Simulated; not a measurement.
## O on W(100): change of the work function

Aim: the work function of W(100) at several coverages of O (bridge site), and the dipole that each adsorbate carries.

Program: an electronic-structure code. Level of theory: plane-wave DFT, PBE, built-in PAW, in the first sound run; inputs show where later runs differ. Results are calculated unless marked as measured.

Report form: the programs' logs are mostly left out.

**1. Set-up**

The cell holds 5 atoms: 5 W. Cell: a = 3.160 Å, b = 3.160 Å, c = 24.320 Å, α = 90.0°, β = 90.0°, γ = 90.0°. Vacuum lies along c.

Coordinates:

```cif
data_structure
_symmetry_space_group_name_H-M 'P 1'
_symmetry_Int_Tables_number 1
_cell_length_a 3.1600
_cell_length_b 3.1600
_cell_length_c 24.3200
_cell_angle_alpha 90.000
_cell_angle_beta 90.000
_cell_angle_gamma 90.000
_cell_volume 242.85
loop_
_atom_site_label
_atom_site_type_symbol
_atom_site_fract_x
_atom_site_fract_y
_atom_site_fract_z
_atom_site_occupancy
W1 W 0.00000 0.00000 0.37007 1
W2 W 0.50000 0.50000 0.43503 1
W3 W 0.00000 0.00000 0.50000 1
W4 W 0.50000 0.50000 0.56497 1
W5 W 0.00000 0.00000 0.62993 1
```

**2. The clean slab**

The bare slab comes first, as the zero from which every change is counted. The two lowest layers are held at bulk places and the upper ones relax. The dipole correction removes the false field that a one-sided slab makes across the periodic vacuum, so each face gets a flat vacuum level of its own.

File input.yaml:

```yaml
crystal:
  lattice:
    - [3.16, 0.0, 0.0]
    - [0.0, 3.16, 0.0]
    - [0.0, 0.0, 24.32]
  atoms:
    - { symbol: W, position: [0.0, 0.0, 0.3700657895] }
    - { symbol: W, position: [0.5, 0.5, 0.4350328947] }
    - { symbol: W, position: [0.0, 0.0, 0.5] }
    - { symbol: W, position: [0.5, 0.5, 0.5649671053] }
    - { symbol: W, position: [0.0, 0.0, 0.6299342105] }
kpoints:
  mp_grid: { grid: [10, 10, 1] }
hamiltonian:
  xc: pbe
scf:
  occupations: { method: fermi_dirac, width: 0.1 }
  convergence: { dr2_threshold: 1.0e-08 }
efield:
  axis: 3
  dipole_correction: true
  ramp_position: 0.97
  ramp_width: 0.06
relax:
  f_tol: 0.02
  max_steps: 60
  constraints: [{ sites: [0, 1] }]
output:
  write_potential: true
  write_density: true
  volumetric_format: npy
```

The run is started by

```
$ dft run input.yaml --threads 4 --pin off --max-ram 12288MiB --backend cpu --events-out ev --progress --plain --runs-dir out
```

The job ended after 22 s (4 threads of Arm Neoverse V1, shared host; peak memory 0.62 GiB; 84 s of CPU time).

The steps of the relaxation:

| step | energy less that of the first step (eV) | largest force component (eV/Å) |
| --- | --- | --- |
| 1 | 0.0000 | 1.6387 |
| 2 | 0.2072 | 2.8808 |
| 3 | -0.1200 | 0.1109 |
| 4 | -0.1207 | 0.0114 |

Relaxation step 2 was tried and not accepted.

The run keeps the 8 symmetry operations that it works with, so distortions that break them were not tested.

The atoms that moved most (Å):

| atom | dx | dy | dz | length |
| --- | --- | --- | --- | --- |
| W5 | 0.000 | 0.000 | -0.094 | 0.094 |
| W4 | 0.000 | 0.000 | 0.060 | 0.060 |

The relaxed structure:

```xyz
5
Lattice="3.1600 0.0000 0.0000 0.0000 3.1600 0.0000 0.0000 0.0000 24.3200" Properties=species:S:1:pos:R:3
W     0.0000    0.0000    9.0000
W     1.5800    1.5800   10.5800
W     0.0000    0.0000   12.1569
W     1.5800    1.5800   13.8002
W     0.0000    0.0000   15.2259
```

This step gave:

- energy at zero smearing: -51918.9410 eV
- work function, upper face: 4.140 eV
- work function, lower face: 4.249 eV
- dipole along the normal: 0.006030 e·Å
- step between the vacuum levels: -0.1093 eV

Running mean over 1.58 Å of the planar mean; the ramp of the sawtooth is left out. The electron's electrostatic potential energy less the Fermi level by z:

| z (Å) | electron's electrostatic potential energy less the Fermi level (eV) |
| --- | --- |
| 3.0 | 4.25 |
| 3.5 | 4.25 |
| 4.0 | 4.25 |
| 4.5 | 4.25 |
| 5.0 | 4.24 |
| 5.5 | 4.22 |
| 6.0 | 4.16 |
| 6.5 | 3.97 |
| 7.0 | 3.41 |
| 7.5 | 1.69 |
| 8.0 | -2.57 |
| 8.5 | -7.98 |
| 9.0 | -11.3 |
| 9.5 | -12.1 |
| 10.0 | -12.3 |
| 10.5 | -12.5 |
| 11.0 | -12.7 |
| 11.5 | -12.7 |
| 12.0 | -12.6 |
| 12.5 | -12.2 |
| 13.0 | -12.0 |
| 13.5 | -12.4 |
| 14.0 | -13.4 |
| 14.5 | -13.9 |
| 15.0 | -13.0 |
| 15.5 | -10.1 |
| 16.0 | -5.09 |
| 16.5 | 0.0723 |
| 17.0 | 2.80 |
| 17.5 | 3.69 |
| 18.0 | 3.99 |
| 18.5 | 4.09 |
| 19.0 | 4.12 |
| 19.5 | 4.13 |
| 20.0 | 4.14 |
| 20.5 | 4.14 |
| 21.0 | 4.14 |

The relaxation took 4 steps and lowered the energy by 0.12 eV; the largest force on the free atoms ends at 0.011 eV/Å.

The work function of the upper face is 4.14 eV.

**3. The covered slab, k-mesh 5×5×1, coverage 0.25 ML**

System of this step: W20O (O/W(100)). The cell holds 21 atoms: 20 W and 1 O. Its edges and angles: a = 6.320 Å, b = 6.320 Å, c = 25.870 Å, α = 90.0°, β = 90.0°, γ = 90.0°. Vacuum lies along c.

The clean slab as it ended is repeated in the plane and the adsorbate is set on one face; the cell's size fixes the coverage, and the k-mesh shrinks with it to keep the sampling density about even. Adsorbate and upper layers relax, since the dipole depends on the height.

File input.yaml:

```yaml
crystal:
  lattice:
    - [6.32, 0.0, 0.0]
    - [0.0, 6.32, 0.0]
    - [0.0, 0.0, 25.8696648252]
  atoms:
    - { symbol: W, position: [0.0, 0.0, 0.3478978201] }
    - { symbol: W, position: [0.25, 0.25, 0.4089732152] }
    - { symbol: W, position: [0.0, 0.0, 0.4699303035] }
    - { symbol: W, position: [0.25, 0.25, 0.533451423] }
    - { symbol: W, position: [0.0, 0.0, 0.5885614981] }
    - { symbol: W, position: [0.0, 0.5, 0.3478978201] }
    - { symbol: W, position: [0.25, 0.75, 0.4089732152] }
    - { symbol: W, position: [0.0, 0.5, 0.4699303035] }
    - { symbol: W, position: [0.25, 0.75, 0.533451423] }
    - { symbol: W, position: [0.0, 0.5, 0.5885614981] }
    - { symbol: W, position: [0.5, 0.0, 0.3478978201] }
    - { symbol: W, position: [0.75, 0.25, 0.4089732152] }
    - { symbol: W, position: [0.5, 0.0, 0.4699303035] }
    - { symbol: W, position: [0.75, 0.25, 0.533451423] }
    - { symbol: W, position: [0.5, 0.0, 0.5885614981] }
    - { symbol: W, position: [0.5, 0.5, 0.3478978201] }
    - { symbol: W, position: [0.75, 0.75, 0.4089732152] }
    - { symbol: W, position: [0.5, 0.5, 0.4699303035] }
    - { symbol: W, position: [0.75, 0.75, 0.533451423] }
    - { symbol: W, position: [0.5, 0.5, 0.5885614981] }
    - { symbol: O, position: [0.25, 0.0, 0.6521021799] }
kpoints:
  mp_grid: { grid: [5, 5, 1] }
hamiltonian:
  xc: pbe
scf:
  occupations: { method: fermi_dirac, width: 0.1 }
  convergence: { dr2_threshold: 1.0e-08 }
efield:
  axis: 3
  dipole_correction: true
  ramp_position: 0.97
  ramp_width: 0.06
relax:
  f_tol: 0.02
  max_steps: 60
  constraints: [{ sites: [0, 1, 5, 6, 10, 11, 15, 16] }]
output:
  bader: true
  dos: { projected: true, e_range: [-8, 4] }
  write_potential: true
  write_density: true
  volumetric_format: npy
  elf: true
```

Run time: 10 min. Hardware: 4 threads; peak memory 4.1 GiB.

Step by step:

| step | energy less that of the first step (eV) | largest force component (eV/Å) |
| --- | --- | --- |
| 1 | 0.0000 | 3.7842 |
| 2 | -1.4160 | 0.7201 |
| 3 | -1.4608 | 1.1306 |
| 4 | -1.5386 | 0.2543 |
| 5 | -1.5540 | 0.0954 |
| 6 | -1.5595 | 0.0589 |
| 7 | -1.5606 | 0.0299 |
| 8 | -1.5607 | 0.0024 |

The run keeps the 4 symmetry operations that it works with, so distortions that break them were not tested.

The atoms that moved most (Å):

| atom | dx | dy | dz | length |
| --- | --- | --- | --- | --- |
| W5 | 0.174 | 0.000 | 0.146 | 0.227 |
| W15 | -0.174 | 0.000 | 0.146 | 0.227 |
| O21 | 0.000 | 0.000 | -0.162 | 0.162 |
| W20 | 0.138 | 0.000 | -0.012 | 0.139 |
| W10 | -0.138 | 0.000 | -0.012 | 0.139 |
| W4 | 0.000 | 0.019 | -0.024 | 0.030 |
| W9 | 0.000 | -0.019 | -0.024 | 0.030 |
| W3 | 0.007 | 0.000 | 0.018 | 0.019 |

Final coordinates:

```cif
data_structure
_symmetry_space_group_name_H-M 'P 1'
_symmetry_Int_Tables_number 1
_cell_length_a 6.3200
_cell_length_b 6.3200
_cell_length_c 25.8697
_cell_angle_alpha 90.000
_cell_angle_beta 90.000
_cell_angle_gamma 90.000
_cell_volume 1033.30
loop_
_atom_site_label
_atom_site_type_symbol
_atom_site_fract_x
_atom_site_fract_y
_atom_site_fract_z
_atom_site_occupancy
W1 W 0.00000 0.00000 0.34790 1
W2 W 0.25000 0.25000 0.40897 1
W3 W 0.00106 0.00000 0.47063 1
W4 W 0.25000 0.25298 0.53253 1
W5 W 0.02746 0.00000 0.59419 1
W6 W 0.00000 0.50000 0.34790 1
W7 W 0.25000 0.75000 0.40897 1
W8 W 0.99806 0.50000 0.46949 1
W9 W 0.25000 0.74702 0.53253 1
W10 W 0.97817 0.50000 0.58809 1
W11 W 0.50000 0.00000 0.34790 1
W12 W 0.75000 0.25000 0.40897 1
W13 W 0.49894 0.00000 0.47063 1
W14 W 0.75000 0.24757 0.53311 1
W15 W 0.47254 0.00000 0.59419 1
W16 W 0.50000 0.50000 0.34790 1
W17 W 0.75000 0.75000 0.40897 1
W18 W 0.50194 0.50000 0.46949 1
W19 W 0.75000 0.75243 0.53311 1
W20 W 0.52183 0.50000 0.58809 1
O21 O 0.25000 0.00000 0.64585 1
```

Numbers from this step:

```yaml
energy_at_zero_smearing: -208245.1707 eV
work_function_upper_face: 4.390 eV
work_function_lower_face: 4.248 eV
dipole_along_the_normal: -0.03131 e·Å
step_between_the_vacuum_levels: 0.1418 eV
```

Running mean over 1.58 Å of the planar mean; the ramp of the sawtooth is left out. Table of electron's electrostatic potential energy less the Fermi level by z:

| z (Å) | electron's electrostatic potential energy less the Fermi level (eV) |
| --- | --- |
| 3.5 | 4.25 |
| 4.0 | 4.25 |
| 4.5 | 4.25 |
| 5.0 | 4.24 |
| 5.5 | 4.22 |
| 6.0 | 4.16 |
| 6.5 | 3.97 |
| 7.0 | 3.41 |
| 7.5 | 1.70 |
| 8.0 | -2.55 |
| 8.5 | -7.95 |
| 9.0 | -11.3 |
| 9.5 | -12.1 |
| 10.0 | -12.3 |
| 10.5 | -12.5 |
| 11.0 | -12.6 |
| 11.5 | -12.7 |
| 12.0 | -12.6 |
| 12.5 | -12.4 |
| 13.0 | -12.2 |
| 13.5 | -12.5 |
| 14.0 | -13.0 |
| 14.5 | -13.2 |
| 15.0 | -12.7 |
| 15.5 | -10.7 |
| 16.0 | -6.52 |
| 16.5 | -1.48 |
| 17.0 | 1.79 |
| 17.5 | 3.34 |
| 18.0 | 4.14 |
| 18.5 | 4.34 |
| 19.0 | 4.38 |
| 19.5 | 4.39 |
| 20.0 | 4.39 |
| 20.5 | 4.39 |
| 21.0 | 4.39 |
| 21.5 | 4.39 |
| 22.0 | 4.39 |
| 22.5 | 4.39 |

The density of states has structure finer than the step of the table below, so its rows give means over 0.25 eV, whole bins alone (the curve runs from -8 to 1.98 eV). Peaks (eV: height): -4.090: 39.4, -3.040: 44.3, -2.950: 45.3, -2.500: 39.4, 1.110: 39.5, 1.350: 57.6, 1.620: 38.6.

Table of density of states by energy, zero at the Fermi level; means over each step:

| energy (eV) | density of states (states/eV a cell) |
| --- | --- |
| -7.75 | 1.55 |
| -7.50 | 0.859 |
| -7.25 | 0.380 |
| -7.00 | 3.47 |
| -6.75 | 4.00 |
| -6.50 | 4.25 |
| -6.25 | 5.60 |
| -6.00 | 8.87 |
| -5.75 | 12.9 |
| -5.50 | 12.8 |
| -5.25 | 15.3 |
| -5.00 | 18.0 |
| -4.75 | 12.4 |
| -4.50 | 13.0 |
| -4.25 | 23.4 |
| -4.00 | 26.9 |
| -3.75 | 20.1 |
| -3.50 | 11.1 |
| -3.25 | 17.2 |
| -3.00 | 30.5 |
| -2.75 | 21.5 |
| -2.50 | 27.0 |
| -2.25 | 29.7 |
| -2.00 | 20.9 |
| -1.75 | 25.2 |
| -1.50 | 22.8 |
| -1.25 | 21.2 |
| -1.00 | 11.5 |
| -0.75 | 15.4 |
| -0.50 | 19.5 |
| -0.25 | 21.2 |
| 0.00 | 20.1 |
| 0.25 | 20.0 |
| 0.50 | 18.6 |
| 0.75 | 18.1 |
| 1.00 | 24.4 |
| 1.25 | 22.0 |
| 1.50 | 30.6 |
| 1.75 | 26.4 |

Projected DOS per atom over height of the atomic layer and energy from the Fermi level. Layers: W4 W4 W4 W4 W4 O from below.

Values in states/eV, 22 rows by 6 columns, each cell a mean:
```
1.60 1.26 1.16 1.15 1.09 0.19
1.73 0.88 1.16 0.82 1.28 0.22
1.25 0.60 0.81 0.58 1.25 0.30
1.22 0.47 0.64 0.49 1.35 0.22
2.31 0.37 0.57 0.36 1.38 0.21
1.90 0.63 0.41 0.51 1.25 0.17
0.84 0.54 0.31 0.53 0.83 0.11
1.24 0.91 0.99 0.95 1.27 0.28
1.22 0.99 1.16 1.03 1.09 0.31
1.51 1.26 1.34 1.23 1.33 0.29
1.09 1.56 1.27 1.48 0.93 0.20
0.62 1.14 0.93 1.19 0.78 0.18
0.50 1.06 0.88 1.25 0.74 0.50
1.28 1.34 1.08 1.03 0.93 0.29
0.37 0.62 0.81 0.69 0.50 0.34
0.37 0.96 1.31 0.96 0.55 1.58
0.20 0.53 0.72 0.61 0.60 3.08
0.16 0.40 0.48 0.46 0.40 1.87
0.10 0.19 0.18 0.23 0.26 1.08
0.11 0.22 0.20 0.24 0.15 0.21
0.01 0.04 0.06 0.05 0.02 0.02
0.03 0.10 0.15 0.11 0.04 0.02
```
Columns: height of the atomic layer (Å) from 9 to 16.7 (not evenly spaced); rows upwards: energy from the Fermi level (eV) from -7.96 to 1.95.

Electrostatic potential energy in the ca plane at fractional y = 0.000, with atoms of W and O within 0.2 Å of it. With pseudopotentials it is smooth inside the atoms' cores, unlike the true potential.

Ten even steps from '0' (-62 eV) to '9' (9 eV), each cell a mean:
```
62001589862002689862014799999999999999999999
85334799975335899986557899999999999999999999
98778999998778999998889999999999999999999999
99999999999999999999999999999999999999999999
99999999999999999999999999999999999999999999
98778999988778999998888999999999999999999999
85324799975235899986457899999999999999999999
62001589862002689862014799999999999999999999
62001589851001689840002689999999999999999999
74113699873113799851003799999999999999999999
87556899986557899974336778999999999999999999
99888999998888999988777435999999999999999999
99999999999999999998887213899999999999999999
98888999998888999988777435999999999999999999
87556899986557899974235779999999999999999999
73113689863013799851003799999999999999999999
62001589851001689840002689999999999999999999
```
Columns run along c (16.0 Å, from fractional 0.31 to 0.93 of the cell; values clipped at the 3rd and 97th percentile), rows up along a (6.3 Å). Atoms in or near the plane, at fractional coordinates: W at (0.35, 0.00), W at (0.47, 0.00), W at (0.59, 0.03), W at (0.35, 0.50), W at (0.47, 0.50), W at (0.59, 0.47), O at (0.65, 0.25).

ELF in the ca plane at fractional y = 0.000, with atoms of W and O within 0.2 Å of it. It is the smooth field of the valence electrons, not physical close to the nuclei.

Ten even steps from '0' (0.00) to '9' (0.83), each cell a mean:
```
38657434238567335238787210000000000000000000
25775345435765345423553111000000000000000000
22333455543223455543222211100000000000000000
44344544555345555666543321100000000000000000
44344544554345555666543321100000000000000000
22333455543223455543222211000000000000000000
25775345435765345423553111000000000000000000
38647434238557335238777210000000000000000000
37327434237237324257138311100000000000000000
37877345337776335347566234310000000000000000
23543355433443355435664689741000000000000000
33333555553223554543226889963000000000000000
44445544555445544554338759973100000000000000
33233555553223554543226889962000000000000000
23554355433443355435664688741000000000000000
37777345337776335347466234310000000000000000
37327434237237324257138311100000000000000000
```
Columns run along c (16.0 Å, from fractional 0.31 to 0.93 of the cell), rows up along a (6.3 Å). Atoms in or near the plane, at fractional coordinates: W at (0.35, 0.00), W at (0.47, 0.00), W at (0.59, 0.03), W at (0.35, 0.50), W at (0.47, 0.50), W at (0.59, 0.47), O at (0.65, 0.25).

Valence density in the ca plane at fractional y = 0.000, with atoms of W and O within 0.2 Å of it. It is the smooth field of the valence electrons, not physical close to the nuclei.

Ten even steps from '0' (0.0 e/Å³) to '9' (6.9 e/Å³), each cell a mean:
```
04775100015774100014662000000000000000000000
01342000002331000001210000000000000000000000
00000000000000000000000000000000000000000000
00000000000000000000000000000000000000000000
00000000000000000000000000000000000000000000
00010000000000000000000000000000000000000000
01342000002432000001210000000000000000000000
04775100015774100014662000000000000000000000
15666100016665100026674000000000000000000000
03664100013663000015773100000000000000000000
00121000001211000002331111000000000000000000
00000000000000000000011463000000000000000000
00000000000000000000002696100000000000000000
00000000000000000000111463000000000000000000
00121000001221000012431110000000000000000000
03664100013663000025773100000000000000000000
15666100016665100026674000000000000000000000
```
Columns run along c (16.0 Å, from fractional 0.31 to 0.93 of the cell), rows up along a (6.3 Å). Atoms in or near the plane, at fractional coordinates: W at (0.35, 0.00), W at (0.47, 0.00), W at (0.59, 0.03), W at (0.35, 0.50), W at (0.47, 0.50), W at (0.59, 0.47), O at (0.65, 0.25).

The relaxation took 8 steps and lowered the energy by 1.6 eV; the largest force on the free atoms ends at 0.0024 eV/Å.

By hand: a sheet of dipoles makes a step −p/(ε₀A) in the electron's potential. With e/ε₀ = 180.95 V·Å, p = -0.03131 e·Å and A = 39.94 Å², that is −180.95 × (-0.03131) / 39.94 = +0.142 eV, and the two vacuum levels of the run differ by +0.142 eV.

The covered face has 4.39 eV, +0.25 eV against the clean one; the bare back face has moved by -0.00 eV, a measure of how thin the slab is.

**4. The covered slab, k-mesh 5×5×1, coverage 0.5 ML**

System of this step: W10O (O/W(100)). The cell holds 22 atoms: 20 W and 2 O. Its edges and angles: a = 6.320 Å, b = 6.320 Å, c = 25.870 Å, α = 90.0°, β = 90.0°, γ = 90.0°. Vacuum lies along c.

Another coverage, to see how the dipoles act on each other as their distance changes.

Changes to input.yaml since step 3:

```diff
@@ -27,2 +27,3 @@
     - { symbol: O, position: [0.25, 0.0, 0.6521021799] }
+    - { symbol: O, position: [0.75, 0.5, 0.6521021799] }
 kpoints:
@@ -49,2 +50 @@
   volumetric_format: npy
-  elf: true
```

It took 6.8 min on 4 threads; peak memory 4.2 GiB; 27 min of CPU time.

Step by step:

| step | energy less that of the first step (eV) | largest force component (eV/Å) |
| --- | --- | --- |
| 1 | 0.0000 | 4.2548 |
| 2 | -2.8101 | 1.1660 |
| 3 | -2.7881 | 1.7661 |
| 4 | -3.0315 | 0.1571 |
| 5 | -3.0346 | 0.0079 |

Relaxation step 3 was tried and not accepted.

The run keeps the 8 symmetry operations that it works with, so distortions that break them were not tested.

The atoms that moved most (Å):

| atom | dx | dy | dz | length |
| --- | --- | --- | --- | --- |
| O21 | 0.000 | 0.000 | -0.241 | 0.241 |
| O22 | 0.000 | 0.000 | -0.241 | 0.241 |
| W20 | 0.140 | 0.000 | 0.102 | 0.174 |
| W5 | 0.140 | 0.000 | 0.102 | 0.174 |
| W10 | -0.140 | 0.000 | 0.102 | 0.174 |
| W15 | -0.140 | 0.000 | 0.102 | 0.174 |
| W4 | 0.000 | 0.009 | -0.030 | 0.031 |
| W19 | 0.000 | 0.009 | -0.030 | 0.031 |

Final coordinates:

```
W O
1.0
     6.32000    0.00000    0.00000
     0.00000    6.32000    0.00000
     0.00000    0.00000   25.86966
W O
20 2
Cartesian
  0.0000 0.0000 9.0000
  1.5800 1.5800 10.5800
  0.0075 0.0000 12.1596
  1.5800 1.5890 13.7704
  0.1405 0.0000 15.3280
  0.0000 3.1600 9.0000
  1.5800 4.7400 10.5800
  -0.0075 3.1600 12.1596
  1.5800 4.7310 13.7704
  -0.1405 3.1600 15.3280
  3.1600 0.0000 9.0000
  4.7400 1.5800 10.5800
  3.1525 0.0000 12.1596
  4.7400 1.5710 13.7704
  3.0195 0.0000 15.3280
  3.1600 3.1600 9.0000
  4.7400 4.7400 10.5800
  3.1675 3.1600 12.1596
  4.7400 4.7490 13.7704
  3.3005 3.1600 15.3280
  1.5800 0.0000 16.6288
  4.7400 3.1600 16.6288
```

This step gave:

- energy at zero smearing: -208814.4638 eV
- work function, upper face: 4.848 eV
- work function, lower face: 4.249 eV
- dipole along the normal: -0.1322 e·Å
- step between the vacuum levels: 0.5991 eV

The density of states has structure finer than the step of the table below, so its rows give means over 0.25 eV, whole bins alone (the curve runs from -8 to 1.98 eV). Peaks (eV: height): -5.080: 39.0, -3.520: 35.2, -2.950: 46.3, -2.470: 34.7, -2.140: 37.4, 1.140: 47.7, 1.620: 41.6.

Density of states against energy, zero at the Fermi level; means over each step:

| energy (eV) | density of states (states/eV a cell) |
| --- | --- |
| -7.75 | 1.61 |
| -7.50 | 0.885 |
| -7.25 | 1.54 |
| -7.00 | 3.68 |
| -6.75 | 3.92 |
| -6.50 | 7.07 |
| -6.25 | 10.6 |
| -6.00 | 11.8 |
| -5.75 | 13.4 |
| -5.50 | 18.9 |
| -5.25 | 13.7 |
| -5.00 | 22.2 |
| -4.75 | 15.8 |
| -4.50 | 11.6 |
| -4.25 | 19.1 |
| -4.00 | 21.7 |
| -3.75 | 19.5 |
| -3.50 | 17.2 |
| -3.25 | 12.5 |
| -3.00 | 32.8 |
| -2.75 | 23.6 |
| -2.50 | 27.2 |
| -2.25 | 26.0 |
| -2.00 | 23.5 |
| -1.75 | 23.4 |
| -1.50 | 22.9 |
| -1.25 | 21.7 |
| -1.00 | 14.8 |
| -0.75 | 14.2 |
| -0.50 | 18.5 |
| -0.25 | 17.4 |
| 0.00 | 19.5 |
| 0.25 | 19.3 |
| 0.50 | 17.6 |
| 0.75 | 16.1 |
| 1.00 | 18.8 |
| 1.25 | 23.1 |
| 1.50 | 27.2 |
| 1.75 | 26.7 |

Projected DOS per atom over height of the atomic layer and energy from the Fermi level. Layers: W4 W4 W4 W4 W4 O2 from below.

Values in states/eV, 22 rows by 6 columns, each cell a mean:
```
1.71 1.31 1.26 1.18 1.02 0.18
1.71 0.96 1.09 0.81 1.29 0.31
1.16 0.54 0.74 0.54 0.96 0.21
1.19 0.43 0.62 0.44 1.26 0.23
2.40 0.38 0.53 0.35 1.39 0.19
1.78 0.61 0.32 0.45 0.74 0.10
0.97 0.57 0.41 0.68 0.89 0.23
1.22 0.89 1.01 0.98 1.23 0.27
1.28 1.00 1.22 1.12 1.07 0.34
1.39 1.26 1.21 1.25 1.10 0.25
1.13 1.65 1.43 1.62 0.87 0.34
0.57 0.99 0.85 1.10 0.62 0.28
0.51 1.11 0.92 1.21 0.60 0.31
1.28 1.27 1.03 0.81 0.74 0.17
0.37 0.68 0.90 0.66 0.44 0.37
0.37 1.00 1.26 0.89 0.67 1.82
0.22 0.50 0.68 0.63 0.91 2.80
0.14 0.36 0.44 0.47 0.56 1.79
0.12 0.24 0.22 0.26 0.44 1.21
0.11 0.21 0.19 0.25 0.18 0.21
0.01 0.04 0.07 0.06 0.03 0.02
0.03 0.10 0.15 0.11 0.04 0.02
```
Columns: height of the atomic layer (Å) from 9 to 16.6 (not evenly spaced); rows upwards: energy from the Fermi level (eV) from -7.96 to 1.95.

The relaxation took 5 steps and lowered the energy by 3.0 eV; the largest force on the free atoms ends at 0.0079 eV/Å.

The covered face has 4.85 eV, +0.71 eV against the clean one; the bare back face has moved by -0.00 eV, a measure of how thin the slab is.

(Continued in part 2 of 2.)

[Logs are printed without paths, hosts, clocks, repeated set-up lines and the standing remarks that a program may print on its own settings, such as how far it seeks lower states.]

[Hosts, paths, dates, database ids (printed as entryN), source tags and the programs' standing remarks are cut or masked in the printed files.]

[Maps of the electrostatic potential energy from the program leave out the sawtooth potential of an applied field or a dipole correction, so their vacuum need not be flat; planar profiles and work functions include it.]

[The density of states shown here was stored with 400 of the rows of the run's finer table, so its peaks can read low, often by over a quarter, or be missed, and its means over a window can be off by a tenth or more.]
